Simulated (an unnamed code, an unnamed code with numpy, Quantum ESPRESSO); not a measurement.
# KNaF2 (invented, alpha-NaFeO2 type): band edges in two programs, part 2 of 2

Wanted: the same band-edge quantities of KNaF2 (invented, alpha-NaFeO2 type) from two programs at one cell.

Quantum ESPRESSO 7.5 and the unnamed code; DFT PBEsol, scalar-relativistic, plane waves, GBRV ultrasoft pseudopotentials (the session's first sound run).

So far, gap on the ground-state mesh (eV): step 2 (ground state, Quantum ESPRESSO) 6.07; step 9 (bands over the whole zone, the unnamed code, PBEsol) 6.08; step 10 (effective masses, the unnamed code, PBEsol) 6.08.

### Step 11. Transport from the interpolated bands, the unnamed code

This step: DFT PBEsol, scalar-relativistic, plane waves, PAW; PAW set soft_1 (unnamed code with numpy post-processing).

This step gave:

```yaml
hole_density_of_states_mass_at_300_k: 7.59 m_e, all valleys
electron_density_of_states_mass_at_300_k: 0.538 m_e, all valleys; rough where light
gap_used: 6.075 eV
```

Mean of the diagonal. Seebeck coefficient against n-type doping:

| n-type doping (cm^-3) | 300 K (μV/K) | 600 K (μV/K) | 900 K (μV/K) |
| --- | --- | --- | --- |
| 1.0e17 | -611 | -702 | -756 |
| 1.0e18 | -414 | -504 | -558 |
| 3.0e18 | -320 | -410 | -464 |
| 1.0e19 | -222 | -308 | -361 |
| 3.0e19 | -141 | -219 | -270 |
| 1.0e20 | -73.6 | -132 | -176 |
| 3.0e20 | -37.4 | -73.2 | -104 |
| 1.0e21 | -17.6 | -34.6 | -51.5 |

Mean of the diagonal. Seebeck coefficient against p-type doping:

| p-type doping (cm^-3) | 300 K (μV/K) | 600 K (μV/K) | 900 K (μV/K) |
| --- | --- | --- | --- |
| 1.0e17 | 1028 | 1148 | 1185 |
| 1.0e18 | 830 | 950 | 987 |
| 3.0e18 | 735 | 855 | 892 |
| 1.0e19 | 632 | 751 | 788 |
| 3.0e19 | 538 | 656 | 694 |
| 1.0e20 | 437 | 553 | 590 |
| 3.0e20 | 350 | 459 | 495 |
| 1.0e21 | 264 | 357 | 392 |

Settings: bands on 12×12×12 points, 1087 star functions (5 a point), sums on 81×81×81; no shift of the gap.

The thermal density-of-states mass of electrons, 0.54 mₑ, agrees with 0.54 mₑ from the curvature and the valley count.

### Step 12. Deformation potentials, the unnamed code

This step gave:

```yaml
modulus_for_uniform_scaling_voigt: 38.4 GPa
conduction_volume_potential: -1.196 eV, from the deepest semicore band
valence_volume_potential: 3.591 eV, from the deepest semicore band
longitudinal_constants: 62.3, 62.3, 68.3 GPa, along x, y and z of the run's Cartesian frame, ions relaxed
bulk_modulus: 38.3 GPa
volume_deformation_potential_of_the_gap: -4.787 eV, dE_gap/dlnV
```

Central differences at +-0.005; hydro per unit volume strain; mean over a degenerate set; potential at the nuclei: smooth potential under a Gaussian of 0.2 Å, mean over atoms; neither reference gives absolute potentials; axial rows are left out, since a level close to the edge can cross it under strain. Deformation, by row:

| strain | band | point | kx (Å⁻¹) | ky (Å⁻¹) | kz (Å⁻¹) | dE/d(strain), from the electrostatic potential at the nuclei (eV) | the same from the deepest semicore band (eV) | lowest branch less the mean (eV) | highest branch less the mean (eV) |
| --- | --- | --- | --- | --- | --- | --- | --- | --- | --- |
| hydro | conduction | Γ | 0 | 0 | 0 | - | -1.196 | - | - |
| hydro | valence | Γ | 0 | 0 | 0 | - | 3.591 | - | - |

One per cent more volume, by uniform scaling, moves the gap of 6.08 eV by -48 meV.

### Step 13. Zone-centre phonons and dielectric response, the unnamed code

The force constants come from the linear response of the density to a displacement.

This step: DFT PBEsol, scalar-relativistic, plane waves, PAW; PAW set soft_1 (unnamed code).

input.yaml reads:

```yaml
crystal:
  lattice:
    - [1.7509650222, 1.0109201269, 5.801331318]
    - [-1.7509650222, 1.0109201269, 5.801331318]
    - [0.0, -2.0218402538, 5.801331318]
  atoms:
    - { symbol: Na, position: [0.0, 0.0, 0.0] }
    - { symbol: K, position: [0.5, 0.5, 0.5] }
    - { symbol: F, position: [0.2599864597, 0.2599864597, 0.2599864597] }
    - { symbol: F, position: [0.7400135403, 0.7400135403, 0.7400135403] }
kpoints:
  mp_grid: { grid: [9, 9, 9] }
hamiltonian:
  xc: pbesol
  pseudopotentials: { kind: paw, paw: { folder: soft_1 }, xc_functional: pbe }
scf:
  occupations: { method: fixed }
output:
  eigenvalues: true
phonons:
  method: dfpt
  dielectric: true
  rigid_motions: translations
```

Command:

```sh
dft run input.yaml --threads 4 --pin off --max-ram 9216MiB --backend cpu --events-out ev --progress --plain --runs-dir out
```

Wall time 85 s (4 threads of Intel Xeon Platinum 8375C at 2.90GHz (Ice Lake), shared host); peak memory 1.4 GiB.

Numbers from this step:

| Item | Value |
| --- | --- |
| free energy | -4597.9070 eV |
| VBM k | 0, 0, 0 |
| CBM k | 0, 0, 0 |
| point group | -3m |

ε∞:

```
1.99 0.00 0.00
0.00 1.99 0.00
0.00 0.00 2.00
```

ε₀ (ions relaxed, fixed cell):

```
6.28 0.00 0.00
0.00 6.28 0.00
0.00 0.00 6.06
```

Born charge (rows field, columns displacement) (e), principal values of the symmetric part by kind of site:

| atom | atoms with these values | low | middle | high | mean |
| --- | --- | --- | --- | --- | --- |
| Na1 | 1 | 1.05 | 1.05 | 1.09 | 1.06 |
| K2 | 1 | 1.12 | 1.12 | 1.14 | 1.13 |
| F3 | 2 | -1.11 | -1.08 | -1.08 | -1.09 |

In full for Na1:

```
1.05 0.00 0.00
0.00 1.05 0.00
0.00 0.00 1.09
```

The ions raise the dielectric constant from 1.99 to 6.21, as means over the axes. At Γ itself the modes leave out the LO-TO term; with it the longitudinal polar modes lie above their transverse partners.

### Step 14. Outcome

```json
{
 "gap": "6.07 (Quantum ESPRESSO), 6.08 (unnamed code) eV",
 "electron conductivity mass": "0.541 (Quantum ESPRESSO), 0.542 (unnamed code) mₑ",
 "Seebeck, n-type 1e19 cm⁻³, 300 K": "-222 (Quantum ESPRESSO), -222 (unnamed code) µV/K",
 "Seebeck, p-type 1e19 cm⁻³, 300 K": "631 (Quantum ESPRESSO), 632 (unnamed code) µV/K",
 "volume deformation potential of the gap": "-4.76 (Quantum ESPRESSO), -4.79 (unnamed code) eV",
 "bulk modulus": "39 (Quantum ESPRESSO), 38.3 (unnamed code) GPa",
 "ε∞": "1.99 (Quantum ESPRESSO), 1.99 (unnamed code)",
 "static dielectric constant": "6.01 (Quantum ESPRESSO), 6.21 (unnamed code)"
}
```

**Reading.** The gaps differ by 9 meV. Among the quantities of the table that exceed 0.2 in their units, and the masses, the largest relative difference is in the static dielectric constant (3 %), and the median over these 8 is 0.2 %. The programs use different potentials, which explains part of the differences. The dielectric responses stand on different k-meshes in the two programs, which bears on ε∞ and the Born charges. Potentials of a single edge depend on each program's reference level, so only differences of edges are ranked here. The runs shown took, of CPU time, 5.8 min in the unnamed code, on shared hosts. The structure was relaxed in Quantum ESPRESSO beforehand. The strained runs behind the potentials are not shown. Semilocal functionals usually give gaps that are too small, and light masses that are too light along with them. The structure was built on a prototype and is not known to exist; its stability against other structures was not tested. The PAW files were made for PBE, whichever functional acts on the valence electrons. Heavy hole masses rest on level differences of a few meV, which the changing plane-wave count disturbs at this cutoff; they can be off by a quarter.

[Launcher and loader lines and one remark on files are left out of these logs.]

[Logs are printed without paths, hosts, clocks, repeated set-up lines and the standing remarks that a program may print on its own settings, such as how far it seeks lower states.]

[Hosts, paths, dates, database ids (printed as entryN), source tags and the programs' standing remarks are cut or masked in the printed files.]
